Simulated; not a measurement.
# 1T-MnSeTe monolayer in a perpendicular field, part 2 of 3

Aim: how the 1T-MnSeTe monolayer screens a field along its normal, and what the field does to its bands. A positive field points along +c.

Plane-wave DFT, PBE-D3(BJ), built-in PAW.

So far. Step 2 (Relaxing the slab): The lattice constant a goes from 3.637 to 3.616 Å.

**3. Atoms held, field 0**

A sawtooth potential applies the field, turning back in the middle of the vacuum. With the dipole correction the typed value is the field outside the slab. The induced dipole is small, so the SCF threshold is tight.

The cell differs from the one that the last finished run ended in (c 36.820 → 21.075 Å).

The input, input.yaml:

```yaml
crystal:
  lattice:
    - [3.6163736014, 0.0, 0.0]
    - [-1.8081868007, 3.1318714084, 0.0]
    - [0.0, 0.0, 21.0750511801]
  atoms:
    - { symbol: Te, position: [0.6666666667, 0.3333333333, 0.4270452263], spin: -0.1 }
    - { symbol: Mn, position: [0.0, 0.0, 0.5092841714], spin: 2.98 }
    - { symbol: Se, position: [0.3333333333, 0.6666666667, 0.5729547737], spin: -0.06 }
magnetization:
  spin_polarized: true
kpoints:
  mp_grid: { grid: [18, 18, 1] }
  band_path:
    path: [[0, 0, 0], [0.5, 0, 0], [0.33333333, 0.33333333, 0], [0, 0, 0]]
    npoints: 16
hamiltonian:
  xc: pbe
  dispersion: d3bj
scf:
  occupations: { method: fermi_dirac, width: 0.02585 }
  convergence: { dr2_threshold: 1.0e-10 }
efield:
  axis: 3
  dipole_correction: true
  ramp_position: 0.97
  ramp_width: 0.06
  amplitude: 0
output:
  dos: { projected: true, e_range: [-6, 5] }
  write_potential: true
  write_density: true
  volumetric_format: npy
  elf: true
```

Started as:

```sh
$ dft run input.yaml --threads 2 --pin off --max-ram 3072MiB --backend cpu --events-out ev --progress --plain --runs-dir out
```

Numbers of over 12 decimals in the logs are rounded to 6 here.

The log of the run:

```text
[...]
Crystal: 3 atoms, lattice volume = 238.696 Å³
Basis set: ecut = 420 eV, 4619 PW (Γ)
Bands: 31, of which v1, the nominal top of the filled ones, is band 24 counted from 1 (23 counted from 0)
Symmetry: 6 space group operations
k-points: 37 of 324 (time reversal used)
[...]
Starting moments: Σ|m| = 3.14 μB on 3 of 3 sites
[...]
SCF iter   1: F=—  HF=-16348.939884 eV  |F-HF|=—  |Δ(HF+E_count)|=         —  Δρ=1.11e-2 (↑1.11e-2 ↓1.01e-2)  dr2=8.78e-1  dr2_m=1.59e-1  M=2.734 μB ∫|m|=3.353 μB  β_m=1.00  ethr=1.71e-3  p=-0.000 e·Å  D=-3.43e-7 V/Å  ΔV_dip=0.00 eV  dr2_dipole=1.65e-2  V_vac-E_F(+/−)=5.25/5.25 eV  ⟨swp⟩=1.0  Hψ=15478  notcnv=0
[...]
efield: sawtooth ramp at fractional position 0.9700 (set: `efield.ramp_position`, or a place that a band, a saddle search or an elastic batch's reference lends), width 0.0600; the density the first Hamiltonian is built on has a dipole p = -0.000 e·Å; the dipole correction subtracts the counter field D = -3.43e-7 V/Å, which shifts the + side's vacuum level by +0.00 eV against the − side's; the planar-averaged density in the ramp window peaks in size at 7.0e-6 e/Å³
[...]
SCF iter   2: F=—  HF=-16349.269324 eV  |F-HF|=—  |Δ(HF+E_count)|=   3.29e-1  Δρ=5.09e-3 (↑4.62e-3 ↓5.09e-3)  dr2=1.55e-1  dr2_m=1.97e-2  M=2.867 μB ∫|m|=3.485 μB  β_m=0.40  ethr=1.71e-3  p=-0.019 e·Å  D=-1.43e-2 V/Å  ΔV_dip=0.30 eV  dr2_dipole=9.55e-4  V_vac-E_F(+/−)=4.95/4.65 eV  ⟨swp⟩=3.3  Hψ=4260  notcnv=0  defer=40
density mixer auto → msr1: a metal under ldos (density of states about μ 0.96 of a free-electron gas's, 30 screened modes)
SCF iter   3: F=—  HF=-16349.657137 eV  |F-HF|=—  |Δ(HF+E_count)|=   3.88e-1  Δρ=3.13e-3 (↑2.64e-3 ↓3.13e-3)  dr2=2.09e-2  dr2_m=1.16e-2  M=2.959 μB ∫|m|=3.548 μB  β_m=0.62  ethr=3.29e-4  p=-0.028 e·Å  D=-2.14e-2 V/Å  ΔV_dip=0.45 eV  dr2_dipole=4.10e-5  V_vac-E_F(+/−)=4.83/4.38 eV  ⟨swp⟩=3.4  Hψ=3752  notcnv=0  defer=159
[...]
SCF iter  13: F=-16349.801250 eV  HF=-16349.801250 eV  |F-HF|=7.28e-12  |Δ(HF+E_count)|=  2.00e-11  Δρ=1.33e-8 (↑1.19e-8 ↓1.33e-8)  dr2=1.27e-12  dr2_m=1.78e-13  M=3.009 μB ∫|m|=3.545 μB  ethr=1.00e-12  p=-0.038 e·Å  D=-2.91e-2 V/Å  ΔV_dip=0.61 eV  dr2_dipole=2.22e-13  V_vac-E_F(+/−)=5.09/4.47 eV  ⟨swp⟩=10.4  Hψ=8331  notcnv=0
[...]
SCF 1 converged in 13 iterations: F = -16349.801250 eV  dr2 = 1.27e-12
[...]
NSCF: frozen V_eff on 49 k-points
efield: sawtooth ramp at fractional position 0.9700 (kept from the solve that this one continues, or follows in the run), width 0.0600; the density the first Hamiltonian is built on has a dipole p = -0.038 e·Å; the dipole correction subtracts the counter field D = -2.91e-2 V/Å, which shifts the + side's vacuum level by +0.61 eV against the − side's; the planar-averaged density in the ramp window peaks in size at 7.0e-6 e/Å³
SCF converged after 13 iterations
Magnetization: 3.0094 μB (25.0047 up, 21.9953 down)
Absolute magnetization: 3.5434 μB (∫|ρ↑−ρ↓|, with the PAW one-centre terms)
[...]
Per-site moments (μB) at R_I (Å): [(-0.101270, 1.119338), (3.017790, 1.023796), (-0.057378, 1.023796)]
Free energy (F): -16349.801250 eV
[...]
Internal energy: -16349.797830 eV  (E = F + TS)
E sigma→0 (E₀):  -16349.799540 eV
Entropy (-TS):   -0.003420 eV (-1.140 meV/atom)
Fermi energy:    -0.331422 eV
Dipole field:    D = -0.029126 V/Å  (p = -0.038420 e·Å, saw-weighted, corrected)
Work function:   Φ+ = 5.0873 eV   Φ− = 4.4734 eV
Levels:          The Fermi level and band energies are counted from a zero that moves with the ramp; work functions are not
[...]
--- Band table (eV; the first three rows and the last of 74) ---
  k-point 0 ↑: bands = [... 20 lower, -3.0553, -2.8658, -1.5754, 0.1942, 0.1942, 1.7012, 1.7012, 3.3833, ... 3 higher]
  k-point 1 ↑: bands = [... 20 lower, -3.0700, -2.8411, -1.5499, -0.0053, 0.1478, 1.4253, 1.6510, 3.4583, ... 3 higher]
  k-point 2 ↑: bands = [... 20 lower, -3.1094, -2.8114, -1.4968, -0.4691, 0.0088, 0.8113, 1.5270, 3.6425, ... 3 higher]
  k-point 36 ↓: bands = [... 20 lower, -2.6547, -2.5993, 0.4224, 0.5614, 0.5864, 1.1003, 1.6739, 4.6182, ... 3 higher]
```

It took 17 s on 2 threads of AMD EPYC 9R45, shared host; peak memory 0.96 GiB; 32 s of CPU time.

The column dr2 measures how far the density is from self-consistency, as an energy; F and HF (Harris–Foulkes) agree once it is small.

Numbers from this step:

* energy at zero smearing: -16349.7995 eV
* total moment: 3.009 μB
* site moments: -0.1013, 3.018, -0.05738 μB
* work function, upper face: 5.087 eV
* work function, lower face: 4.473 eV
* dipole along the normal: -0.03842 e·Å
* step between the vacuum levels: 0.6138 eV

Running mean over a fixed 2.8 Å (it still follows the layers) of the planar mean; the ramp of the sawtooth is left out. Table of electron's electrostatic potential energy less the Fermi level by z:

```
z (Å)  electron's electrostatic potential energy less the Fermi level (eV)
  3.0                                                                 4.47
  3.5                                                                 4.47
  4.0                                                                 4.47
  4.5                                                                 4.47
  5.0                                                                 4.47
  5.5                                                                 4.45
  6.0                                                                 4.38
  6.5                                                                 4.10
  7.0                                                                 3.09
  7.5                                                                 1.94
  8.0                                                                0.991
  8.5                                                               -0.515
  9.0                                                                -2.11
  9.5                                                                -3.90
 10.0                                                                -4.79
 10.5                                                                -5.60
 11.0                                                                -5.80
 11.5                                                                -5.29
 12.0                                                                -3.57
 12.5                                                                -1.21
 13.0                                                                0.864
 13.5                                                                 2.55
 14.0                                                                 3.99
 14.5                                                                 4.83
 15.0                                                                 5.03
 15.5                                                                 5.07
 16.0                                                                 5.08
 16.5                                                                 5.09
 17.0                                                                 5.09
 17.5                                                                 5.09
 18.0                                                                 5.09
```

The density of states has structure finer than the step of the table below, so its rows give means over 0.25 eV, whole bins alone (the curve runs from -6 to 1.99 eV). Peaks (eV: height): total -4.650: 6.98, -4.320: 7.10, -3.600: 11.7, -2.550: 8.97, -2.330: 8.57, 0.890: 13.6, 1.090: 12.7; up -4.650: 6.21, -4.320: 4.36, -3.600: 11.2, -2.550: 6.53, -2.330: 6.54, -2.060: 5.14, 0.890: 6.21; down -4.350: 4.58, -2.390: 5.16, -2.220: 2.37, 0.420: 3.34, 0.920: 7.70, 1.090: 11.8, 1.660: 3.25.

Table of density of states by energy, zero at the Fermi level; means over each step; values in states/eV a cell:

```
energy (eV)  total     up   down
      -5.75  0.377  0.377      0
      -5.50  0.761  0.530  0.230
      -5.25   1.18  0.695  0.483
      -5.00   1.57   1.01  0.565
      -4.75   2.88   2.06  0.815
      -4.50   3.14   1.47   1.67
      -4.25   3.73   1.42   2.32
      -4.00   1.71   1.09  0.628
      -3.75   3.65   3.03  0.619
      -3.50   3.61   3.12  0.493
      -3.25   2.26   1.04   1.22
      -3.00   4.14   2.33   1.81
      -2.75   4.24   2.42   1.82
      -2.50   6.12   3.33   2.79
      -2.25   3.58   1.83   1.75
      -2.00   3.46   2.16   1.30
      -1.75   2.46   1.25   1.21
      -1.50   3.23   1.68   1.54
      -1.25   2.86   1.57   1.29
      -1.00   1.20  0.742  0.455
      -0.75   1.02  0.693  0.324
      -0.50  0.839  0.592  0.247
      -0.25  0.559  0.372  0.188
       0.00   1.50   1.01  0.482
       0.25   2.70   1.36   1.33
       0.50   3.21   1.34   1.87
       0.75   2.95   1.54   1.42
       1.00   7.69   1.69   5.99
       1.25   1.90   1.01  0.890
       1.50   1.89  0.499   1.39
       1.75   2.08  0.314   1.76
```

Projected DOS per atom over height of the atomic layer and energy from the Fermi level. Layers: Te Mn Se from below.

Ten even steps from '0' (0.07 states/eV) to '9' (3.48 states/eV), each cell a mean:
```
120
120
291
261
151
011
000
000
201
322
222
242
293
262
121
163
121
314
323
101
000
000
```
Columns: height of the atomic layer (Å) from 9 to 12.1 (not evenly spaced); rows upwards: energy from the Fermi level (eV) from -5.96 to 1.96.

Projected DOS per atom, spin up over height of the atomic layer and energy from the Fermi level. Layers: Te Mn Se from below.

Ten even steps from '0' (0.05 states/eV) to '9' (2.35 states/eV), each cell a mean:
```
000
100
211
211
112
011
000
000
101
222
121
141
290
180
020
193
021
111
223
111
000
000
```
Columns: height of the atomic layer (Å) from 9 to 12.1 (not evenly spaced); rows upwards: energy from the Fermi level (eV) from -5.96 to 1.96.

Projected DOS per atom, spin down over height of the atomic layer and energy from the Fermi level. Layers: Te Mn Se from below.

Ten even steps from '_' (0.00 states/eV) to '@' (3.19 states/eV), each cell a mean:
```
__::..
__::__
..@@__
__++__
__++__
__..__
______
______
..____
::__..
..__..
::....
..::--
....::
..__..
______
..__..
::__--
..__..
______
______
______
```
Columns: height of the atomic layer (Å) from 9 to 12.1 (not evenly spaced); rows upwards: energy from the Fermi level (eV) from -5.96 to 1.96.

Deep bands are left out, so band numbers here count from the lowest band kept and differ from the log's. Electronic bands along the path, in eV, zero at the Fermi level; # counts the bands kept:

```
  point  up #8  up #9  up #10  up #11  down #5  down #6  down #7  down #8
      Γ   0.53   0.53    2.03    2.03     0.15     0.15     0.69     0.69
halfway  -1.13  -0.34    0.19    1.53    -1.35    -0.86     0.22     1.03
      M  -2.00  -1.42    0.80    1.31    -2.27    -1.31     0.00     0.85
halfway  -2.04  -1.57    0.25    0.85    -2.29    -2.20     0.48     0.90
      K  -1.90  -1.78   -0.08    0.75    -2.32    -2.27     0.75     0.89
halfway  -1.53  -0.68    0.40    0.80    -1.68    -1.33     0.47     0.89
      Γ   0.53   0.53    2.03    2.03     0.15     0.15     0.69     0.69
```

Spin density in the ca plane at fractional y = 0.000, with atoms of Mn within 0.2 Å of it.

Ten even steps from '0' (0.0 e/Å³) to '9' (5.1 e/Å³), each cell a mean:
```
00000000000000000003640000000000000000000000
00000000000000000000100000000000000000000000
00000000000000000000000000000000000000000000
00000000000000000000000000000000000000000000
00000000000000000000000000000000000000000000
00000000000000000000000000000000000000000000
00000000000000000000000000000000000000000000
00000000000000000001310000000000000000000000
00000000000000000014961000000000000000000000
```
Columns run along c (16.0 Å, from fractional 0.16 to 0.92 of the cell), rows up along a (3.6 Å). Atoms in or near the plane, at fractional coordinates: Mn at (0.51, 0.00).

ELF in the ca plane at fractional y = 0.000, with atoms of Mn within 0.2 Å of it. It is the smooth field of the valence electrons, not physical close to the nuclei.

Ten even steps from '0' (0.00) to '9' (0.84), each cell a mean:
```
00000000000000000011222589521100000000000000
00000000000000001234542244224321000000000000
00000000000000124666675212367764210000000000
00000000000000246876666423678887521000000000
00000000000001257876666423678887531000000000
00000000000000135776666322578776420000000000
00000000000000012456664222245543100000000000
00000000000000000123332466422210000000000000
00000000000000000001112699621100000000000000
```
Columns run along c (16.0 Å, from fractional 0.09 to 0.85 of the cell), rows up along a (3.6 Å). Atoms in or near the plane, at fractional coordinates: Mn at (0.51, 0.00).

Electrostatic potential energy in the ca plane at fractional y = 0.000, with atoms of Mn within 0.2 Å of it. With pseudopotentials it is smooth inside the atoms' cores, unlike the true potential.

Ten even steps from '0' (-27 eV) to '9' (5 eV), each cell a mean:
```
99999999999999998720001689999999999999999999
99999999999999988862015789999999999999999999
99999999999998877787677888999999999999999999
99999999999998655788888777899999999999999999
99999999999998644688988767899999999999999999
99999999999998766788888778999999999999999999
99999999999999888875347889999999999999999999
99999999999999998740003789999999999999999999
99999999999999998710000689999999999999999999
```
Columns run along c (16.0 Å, from fractional 0.16 to 0.92 of the cell; values clipped at the 3rd and 97th percentile), rows up along a (3.6 Å). Atoms in or near the plane, at fractional coordinates: Mn at (0.51, 0.00).

The work function of the upper face is 5.09 eV.

**4. Atoms held, field 0.1 V/Å**

Changes to input.yaml since step 3:

```diff
@@ -27,5 +27,4 @@
   ramp_width: 0.06
-  amplitude: 0
+  amplitude: 0.1
 output:
-  dos: { projected: true, e_range: [-6, 5] }
   write_potential: true
@@ -33,2 +32 @@
   volumetric_format: npy
-  elf: true
```

The log of the run:

```text
[...]
Crystal: 3 atoms, lattice volume = 238.696 Å³
Basis set: ecut = 420 eV, 4619 PW (Γ)
Bands: 31, of which v1, the nominal top of the filled ones, is band 24 counted from 1 (23 counted from 0)
Symmetry: 6 space group operations
k-points: 37 of 324 (time reversal used)
[...]
Starting moments: Σ|m| = 3.14 μB on 3 of 3 sites
[...]
k-point 1 ↑: bands = [... 20 lower, -3.0795, -2.8579, -1.5524, -0.0125, 0.1403, 1.4130, 1.6387, 3.2795, ... 3 higher]
  k-point 2 ↑: bands = [... 20 lower, -3.1189, -2.8265, -1.5026, -0.4755, 0.0010, 0.7997, 1.5149, 3.4478, ... 3 higher]
  k-point 36 ↓: bands = [... 20 lower, -2.6720, -2.6015, 0.4123, 0.5499, 0.5741, 1.0913, 1.6650, 4.5924, ... 3 higher]
[key lines of the parts left out:]
SCF converged after 13 iterations
Magnetization: 3.0093 μB (25.0047 up, 21.9953 down)
Free energy (F): -16349.799160 eV
Fermi energy:    -0.339989 eV
Dipole field:    D = -0.002559 V/Å  (p = -0.003376 e·Å, saw-weighted, corrected)
```

Run time: 16 s. Hardware: 2 threads; peak memory 0.95 GiB.

The dipole is -0.00338 e·Å, 0.0350 e·Å from its value without field.

(Continued in part 3 of 3.)

[Logs are printed without paths, hosts, clocks, repeated set-up lines and the standing remarks that a program may print on its own settings, such as how far it seeks lower states.]

[Hosts, paths, dates, database ids (printed as entryN), source tags and the programs' standing remarks are cut or masked in the printed files.]

[Maps of the electrostatic potential energy from the program leave out the sawtooth potential of an applied field or a dipole correction, so their vacuum need not be flat; planar profiles and work functions include it.]

[The density of states shown here was stored with 400 of the rows of the run's finer table, so its peaks can read low, often by over a quarter, or be missed, and its means over a window can be off by a tenth or more.]
